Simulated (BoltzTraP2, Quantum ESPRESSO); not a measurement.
# Band extrema and thermoelectric coefficients of SnO2 (invented, CdI2 type), part 7 of 7

How do electrons and holes move in SnO2 (invented, CdI2 type)? Find the band edges, their curvature and the transport coefficients against doping.

Quantum ESPRESSO 7.5; DFT LDA, scalar-relativistic, plane waves, PseudoDojo norm-conserving pseudopotentials.

So far. Step 9 (Effective masses): The refined gap is 1.858 eV, 8 meV under the value on the ground-state mesh, which misses an extremum. Step 10 (Transport from the interpolated bands): The thermal density-of-states mass of electrons, 0.27 mₑ, agrees with 0.27 mₑ from the curvature and the valley count.

## 11. BoltzTraP2

BoltzTraP2 reads the same dense bands, as an independent check.

This step: DFT LDA, scalar-relativistic, plane waves, PseudoDojo norm-conserving pseudopotentials; rigid bands, constant relaxation time (BoltzTraP2 26.3.1).

Command:

```bash
btp2 -vv -n 4 interpolate -m 5 -e -0.1 -E 0.1 x.save
btp2 -vv -n 4 integrate interpolation.bt2 200:900:200
```

Numbers of over 12 decimals in the logs are rounded to 6 here.

The program printed:

```text
[... loader messages cut ...]
INFO    │ successfully loaded a Quantum ESPRESSO calculation
INFO    │ Fermi energy: 0.279836
INFO    │ Number of independent second-order linear response tensors: 2
INFO    │ Nvalence (before BANDANA) = 26
INFO    │ BANDANA output
INFO    │ 8 0.097483 0.224876 True
INFO    │ 9 0.124417 0.224876 True
INFO    │ 10 0.159049 0.241407 True
INFO    │ 11 0.231614 0.276637 True
INFO    │ 12 0.242607 0.279836 True
INFO    │ 13 0.348138 0.512575 True
INFO    │ Nvalence (after BANDANA chops off low and high lying bands) = 10.0
INFO    │ there are 330 irreducible k points in the input
INFO    │ 1650 irreducible k points have been requested
INFO    │ 12 unique rotations
INFO    │ 19800 total k points in the sphere
INFO    │ 1768 irreducible k points have been generated
INFO    │ the interpolation took 0.355 s
INFO    │ about to save the results to <dir>
INFO    │ saving the results took 0.0678 s
INFO    │ successfully loaded a BT2 calculation
INFO    │ Fermi energy: 0.279836
INFO    │ sucessfully loaded interpolation.bt2
INFO    │ rebuilding the bands took 0.236 s
INFO    │ computing the DOS took 0.16 s
INFO    │ smoothing the DOS took 0.0015 s
INFO    │ Temperatures: [200. 400. 600. 800.]
INFO    │ Fermi level from DFT: 0.279836
INFO    │ Refined Fermi level: 0.314033
INFO    │ Intrinsic chemical potential for each T: [0.31403324 0.31403324 0.31403324 0.31403324]
INFO    │ Chemical potentials: [0.12092442 0.12124099 0.12155757 ... 0.48846432 0.4887809  0.48909747]
INFO    │ computing the FD moments took 0.74 s
INFO    │ trace output file: interpolation.trace
INFO    │ conductivity/seebeck output file: interpolation.condtens
INFO    │ Hall coefficient output file: interpolation.halltens
INFO    │ JSON output file: interpolation.btj
```

Elapsed: 7 s, on 4 threads of Arm Neoverse V1, shared host; peak memory 0.25 GiB; 7.1 s of CPU time.

Resolved: 1.6 or more steps of the interpolation mesh to the thermal or Fermi wavevector, and some 400 points in the thermal shell; interpolated between the rows of .condtens and .halltens to the stated doping; y agrees with x. Transport, by row, the first 40 of 48 rows:

```
T (K)  doping (cm^-3, + holes)  mu - E_VBM (eV)  S x (uV/K)  S z (uV/K)  sigma/tau x (1/(Ω m s))  sigma/tau z (1/(Ω m s))  kappa_e/tau x (W/(m K s))  kappa_e/tau z (W/(m K s))  R_H xyz, B along z (cm³/C)  resolved by the mesh
  200                 -1.00e21            2.833       -43.2         1.7                  6.16e19                  3.43e19                    3.41e14                    1.82e14                    -0.00697                    no
  200                 -3.00e20            2.373       -66.2         -23                  3.00e19                  1.74e19                    1.08e14                    8.59e13                     -0.0178                    no
  200                 -1.00e20            2.131       -93.2       -70.4                  8.60e18                  7.18e18                    4.41e13                    2.89e13                     -0.0696                    no
  200                 -3.00e19            1.987      -118.3        -116                  2.76e18                  1.79e18                    1.36e13                    1.20e13                      -0.235                    no
  200                 -1.00e19            1.911         -74      -104.4                  1.17e18                  9.19e17                    3.78e12                    2.46e12                      -0.582                    no
  200                 -1.00e18             1.85      -311.6      -303.6                  1.16e17                  8.72e16                    1.95e11                    2.30e11                       -5.93                    no
  200                  1.00e18           0.1081       730.6       708.4                  3.97e15                  2.50e16                    1.67e10                    7.61e10                       0.897                   yes
  200                  1.00e19           0.0683       532.6       510.1                  3.97e16                  2.50e17                    1.70e11                    7.68e11                      0.0903                   yes
  200                  3.00e19            0.049       438.3       415.4                  1.19e17                  7.49e17                    5.13e11                    2.32e12                      0.0304                   yes
  200                  1.00e20           0.0271       335.7       311.8                  3.99e17                  2.49e18                    1.74e12                    7.90e12                     0.00948                   yes
  200                  3.00e20           0.0047       244.8       218.6                  1.20e18                  7.35e18                    5.53e12                    2.49e13                     0.00353                   yes
  200                  1.00e21          -0.0279       158.2       125.7                  4.12e18                  2.30e19                    2.17e13                    9.04e13                     0.00158                    no
  400                 -1.00e21            2.828       -33.7       -10.2                  6.64e19                  3.68e19                    6.82e14                    4.02e14                    -0.00645                    no
  400                 -3.00e20            2.364       -51.9         -30                  2.68e19                  1.71e19                    2.28e14                    1.61e14                     -0.0199                    no
  400                 -1.00e20            2.121       -72.6       -65.8                  9.42e18                  6.72e18                    9.20e13                    6.14e13                     -0.0638                    no
  400                 -3.00e19            1.974      -120.9      -112.7                  3.01e18                  2.20e18                    2.49e13                    1.92e13                      -0.214                    no
  400                 -1.00e19            1.897      -169.8      -166.1                  1.02e18                  7.94e17                    9.14e12                    6.33e12                      -0.655                    no
  400                 -1.00e18              1.8      -359.2      -359.8                  1.09e17                  8.34e16                    7.65e11                    5.45e11                       -6.18                    no
  400                  1.00e18           0.2473       857.4       803.7                  4.56e15                  2.08e16                    4.40e10                    1.55e11                        3.06                   yes
  400                  1.00e19           0.1679       659.3       605.5                  4.56e16                  2.08e17                    4.43e11                    1.56e12                       0.306                   yes
  400                  3.00e19           0.1298       564.9       511.1                  1.37e17                  6.22e17                    1.33e12                    4.69e12                       0.102                   yes
  400                  1.00e20           0.0875         462       408.1                  4.58e17                  2.06e18                    4.44e12                    1.57e13                      0.0311                   yes
  400                  3.00e20           0.0475       369.8       315.8                  1.38e18                  6.11e18                    1.34e13                    4.72e13                      0.0107                   yes
  400                  1.00e21           -0.001         274       220.8                  4.75e18                  1.95e19                    4.46e13                    1.58e14                     0.00352                   yes
  600                 -1.00e21            2.824       -31.2       -17.1                  6.77e19                  3.80e19                    1.01e15                    5.67e14                    -0.00632                   yes
  600                 -3.00e20            2.358       -50.5       -38.3                  2.60e19                  1.68e19                    3.48e14                    2.31e14                     -0.0205                    no
  600                 -1.00e20            2.112       -84.8       -79.6                  9.60e18                  6.66e18                    1.27e14                    8.75e13                     -0.0623                    no
  600                 -3.00e19            1.959        -151      -143.9                  3.00e18                  2.18e18                    3.66e13                    2.65e13                      -0.212                    no
  600                 -1.00e19            1.871      -227.2      -220.2                  1.01e18                  7.60e17                    1.25e13                    8.87e12                      -0.644                    no
  600                 -1.00e18            1.737      -416.3      -411.4                  1.04e17                  7.83e16                    1.21e12                    8.50e11                       -6.35                    no
  600                  1.00e18           0.4041       913.3       867.8                  5.01e15                  1.79e16                    5.22e10                    1.85e11                        4.02                   yes
  600                  1.00e19            0.285       715.2       669.6                  5.01e16                  1.79e17                    5.27e11                    1.86e12                       0.402                   yes
  600                  3.00e19            0.228       620.6       575.1                  1.50e17                  5.37e17                    1.58e12                    5.59e12                       0.134                   yes
  600                  1.00e20           0.1653       517.1       471.9                  5.02e17                  1.78e18                    5.27e12                    1.86e13                      0.0403                   yes
  600                  3.00e20            0.107         423       378.6                  1.51e18                  5.31e18                    1.58e13                    5.55e13                      0.0136                   yes
  600                  1.00e21           0.0399       321.3       279.5                  5.12e18                  1.73e19                    5.19e13                    1.82e14                     0.00418                   yes
  800                 -1.00e21            2.819         -34       -23.6                  6.81e19                  3.81e19                    1.32e15                    7.27e14                    -0.00628                   yes
  800                 -3.00e20            2.352       -59.5       -50.6                  2.56e19                  1.65e19                    4.62e14                    2.97e14                     -0.0207                    no
  800                 -1.00e20            2.102      -104.9       -99.8                  9.50e18                  6.54e18                    1.61e14                    1.09e14                     -0.0623                    no
  800                 -3.00e19            1.938      -181.8      -174.8                  2.96e18                  2.13e18                    4.72e13                    3.32e13                      -0.211                    no
```

Where its mesh resolves the carriers it lies within 6 µV/K of the own sums, in the mean over directions.

## 12. Outcome

```yaml
gap: 1.858 eV, indirect
valence_band_maximum: k = (0.07, 0.1, 0)
conduction_band_minimum: Γ
electron_masses_m: 0.248, 0.248, 0.319
hole_valleys: 12
hole_masses_along_100_from_the_top_branch_down_m: 18.6
hole_masses_along_001_from_the_top_branch_down_m: 1.04
seebeck_coefficient_at_300_k_p_type_1e19_cm_minus3_x_y_z: 605, 605, 562 µV/K
```

**Reading.** SnO2 (invented, CdI2 type) has an indirect gap of 1.86 eV at this level, from k = (0.07, 0.1, 0) to Γ, with conductivity masses of 0.27 mₑ (from the curvature) for electrons and 2.7 mₑ (thermal average) for holes. At 1e20 cm⁻³ and 300 K the power factor over τ is larger for holes, by a factor of 10; equal relaxation times are assumed, which favours heavy bands. BoltzTraP2 and the finer own interpolation differ by 0 µV/K in the median over 7 shared points, 5 at most. Between 1e17 and 1e18 cm⁻³ the Seebeck coefficient of holes falls by 198 µV/K, the (k/e) ln 10 = 198 µV/K a decade of a non-degenerate gas. Semilocal functionals usually give gaps that are too small, and light masses that are too light along with them. Spin–orbit coupling is left out, which can shift and split bands of the heavier elements. The structure was built on a prototype and is not known to exist; its stability against other structures was not tested.

[Launcher and loader lines and one remark on files are left out of these logs.]

[Logs are printed without paths, hosts, clocks, repeated set-up lines and the standing remarks that a program may print on its own settings, such as how far it seeks lower states.]

[Hosts, paths, dates, database ids (printed as entryN), source tags and the programs' standing remarks are cut or masked in the printed files.]
